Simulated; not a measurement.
```
The 1T-PbI2 monolayer between two gates
1.0
     4.43440    0.00000    0.00000
    -2.21720    3.84030    0.00000
     0.00000    0.00000   35.61632
I Pb
2 1
Direct
  0.66667 0.33333 0.44642
  0.33333 0.66667 0.55358
  0.00000 0.00000 0.50000
# method: plane-wave DFT, PBEsol-D3(BJ), built-in PAW (and 1 further level or step)
# program: unnamed code
# settings of one run: cutoff 420 eV, 36×36×1 k-mesh, Fermi-Dirac occupations, smearing width 0.02585 eV, 1 layers, stack 1T-PbI2 monolayer, gates two, alike, added electrons 0, PAW set soft 2, distance from the layer to a gate 4 Å
# cost: 12 runs, 8.2 min in all on 8 threads of Arm Neoverse V2, shared host (the runs of this entry)
# notes: Spin-orbit coupling is left out, which matters for the bands of elements this heavy.
# gap with uncharged gates: 2.52 eV
# gate voltage at 10×10¹³ holes per cm²: -4.02 V
# Fermi level shift at 10×10¹³ holes per cm²: -1.35 eV
# gate voltage at 10×10¹³ electrons per cm²: +4.41 V
# Fermi level shift at 10×10¹³ electrons per cm²: +1.79 eV
# total capacitance near 6.5×10¹³ holes per cm²: 5.81 µF/cm²
# mean quantum capacitance near 6.5×10¹³ holes per cm²: 198 µF/cm²
```

[Logs are printed without paths, hosts, clocks, repeated set-up lines and the standing remarks that a program may print on its own settings, such as how far it seeks lower states.]

[Hosts, paths, dates, database ids (printed as entryN), source tags and the programs' standing remarks are cut or masked in the printed files.]

[Maps of the electrostatic potential energy from the program leave out the sawtooth potential of an applied field or a dipole correction, so their vacuum need not be flat; planar profiles and work functions include it.]
